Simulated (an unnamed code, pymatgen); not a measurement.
# Diffraction from Si₂Ni₂Bi with vacancies on the Si site 3

```cif
data_sample
_cell_length_a 4.03195
_cell_length_b 4.03195
_cell_length_c 9.38564
_cell_angle_alpha 90.0000
_cell_angle_beta 90.0000
_cell_angle_gamma 90.0000
_space_group_name_H-M_alt 'I4/mmm'
_space_group_IT_number 139
loop_
_space_group_symop_operation_xyz
  'x,y,z'
  '-x,-y,-z'
  '-y,x,z'
  'y,-x,-z'
  '-x,-y,z'
  'x,y,-z'
  'y,-x,z'
  '-y,x,-z'
  'x,-y,-z'
  '-x,y,z'
  '-y,-x,-z'
  'y,x,z'
  '-x,y,-z'
  'x,-y,z'
  'y,x,-z'
  '-y,-x,z'
  'x+1/2,y+1/2,z+1/2'
  '-x+1/2,-y+1/2,-z+1/2'
  '-y+1/2,x+1/2,z+1/2'
  'y+1/2,-x+1/2,-z+1/2'
  '-x+1/2,-y+1/2,z+1/2'
  'x+1/2,y+1/2,-z+1/2'
  'y+1/2,-x+1/2,z+1/2'
  '-y+1/2,x+1/2,-z+1/2'
  'x+1/2,-y+1/2,-z+1/2'
  '-x+1/2,y+1/2,z+1/2'
  '-y+1/2,-x+1/2,-z+1/2'
  'y+1/2,x+1/2,z+1/2'
  '-x+1/2,y+1/2,-z+1/2'
  'x+1/2,-y+1/2,z+1/2'
  'y+1/2,x+1/2,-z+1/2'
  '-y+1/2,-x+1/2,z+1/2'
loop_
_atom_site_label
_atom_site_type_symbol
_atom_site_fract_x
_atom_site_fract_y
_atom_site_fract_z
_atom_site_occupancy
  Bi1 Bi 0.000000 0.000000 0.000000 1
  Ni1 Ni 0.500000 0.000000 0.250000 1
  Si1 Si 0.500000 0.500000 0.12868 1
```

A made-up structure: cell and coordinates come from a PBEsol relaxation of a made-up starting structure.

Simulated with pymatgen: kinematic powder X-ray diffraction, neutral independent atoms without anomalous dispersion, Lorentz-polarisation factor of an unpolarised beam without monochromator; isotropic B of 0.36 Å² (Bi), 0.43 Å² (Ni) and 0.51 Å² (Si).

Radiation: Cu Kα1 X-rays, λ = 1.54056 Å; lines of intensity 0.1 or more. Sites are counted in the order of the table. The series: vacancies on the Si site 3. At x = 0.15 the mixed sites hold 0.85 Si (multiplicity 4), and the other members scale with x.

The cell is held, so positions stay and only intensities move (strongest line of each pattern = 100).

| 2θ (°) | hkl | x = 0 | 0.02 | 0.15 |
| --- | --- | --- | --- | --- |
| 18.89 | 002 | 5.5 | 5.5 | 5.5 |
| 24.00 | 101 | 72.8 | 73.5 | 78.3 |
| 31.35 | 110 | 12.2 | 12.0 | 10.6 |
| 36.32 | 103 | 58.1 | 57.7 | 55.0 |
| 36.86 | 112 | 100.0 | 100.0 | 100.0 |
| 38.33 | 004 | 15.8 | 15.9 | 16.7 |
| 44.93 | 200 | 38.8 | 38.5 | 37.1 |
| 49.15 | 202 | 2.5 | 2.5 | 2.5 |
| 50.32 | 114 | 0.3 | 0.3 | 0.5 |
| 51.57 | 211 | 19.6 | 19.8 | 20.9 |
| 53.83 | 105 | 17.3 | 17.2 | 16.6 |
| 59.00 | 006 | 0.5 | 0.5 | 0.5 |
| 59.08 | 213 | 27.5 | 27.4 | 26.1 |
| 60.50 | 204 | 15.8 | 15.9 | 16.7 |
| 65.42 | 220 | 11.9 | 11.8 | 11.3 |
| 68.34 | 116 | 16.0 | 15.9 | 15.8 |
| 68.77 | 222 | 1.1 | 1.1 | 1.1 |
| 70.76 | 301 | 3.8 | 3.8 | 4.0 |
| 72.65 | 215 | 13.9 | 13.8 | 13.3 |
| 74.33 | 310 | 2.4 | 2.3 | 2.1 |
| 74.52 | 107 | 3.0 | 3.1 | 3.3 |
| 77.11 | 206 | 1.0 | 1.0 | 1.0 |
| 77.19 | 303 | 6.2 | 6.2 | 5.9 |
| 77.52 | 312 | 20.6 | 20.6 | 20.6 |
| 78.43 | 224 | 7.1 | 7.2 | 7.5 |

Among lines that reach an intensity of 2 and stay in both lists, at x = 0.15 101 rises most in proportion (72.8 to 78.3) and 110 falls most (12.2 to 10.6). Each list is scaled to its own strongest line, so a change of that line moves all others; ratios of lines are what counts.

The same ends with neutrons of λ = 1.1545 Å (isotropic B of 0.32 Å² (Bi), 0.53 Å² (Ni) and 0.43 Å² (Si)), 2θ from 2° to 55°, the lines of either list (24 at most); a dash means under 0.1:

```
2θ (°)  hkl  x = 0   0.15
 14.13  002   17.4   17.2
 17.93  101    2.2    3.8
 23.36  110    1.1    2.0
 27.01  103   27.5   24.0
 27.41  112  100.0  100.0
 28.48  004   12.2   13.6
 33.28  200   57.8   53.8
 36.32  202   10.4   10.3
 37.16  114   27.0   23.7
 38.05  211    1.1    1.8
 39.66  105   11.2    9.9
 43.31  006    1.4    1.4
 43.37  213   22.0   19.2
 44.36  204   20.4   22.9
 47.77  220   28.6   26.6
 49.78  116   34.6   34.1
 50.08  222    5.5    5.4
 51.43  301    0.3    0.5
 52.71  215   13.1   11.6
 53.84  310    0.4    0.7
 53.96  107    0.1    0.3
```

Measured cost of this study's runs, whether or not they are used above (Si2Ni2Bi), all on 4 threads of Intel Xeon Platinum 8488C (Sapphire Rapids), shared host:

| program | run | level | atoms | k-mesh | cutoff | runs | wall time |
| --- | --- | --- | --- | --- | --- | --- | --- |
| pymatgen | X-ray powder pattern | – | – | – | – | 4 | 1.3 to 1.4 s each |
| pymatgen | neutron powder pattern | – | – | – | – | 2 | 1.3 s each |
| unnamed code | cell relaxation | PBEsol, spin-polarised | 5 | 10×10×10 | 420 eV | 1 | 48 s |

[Logs are printed without paths, hosts, clocks, repeated set-up lines and the standing remarks that a program may print on its own settings, such as how far it seeks lower states.]

[A formula made up here can match a known compound.]
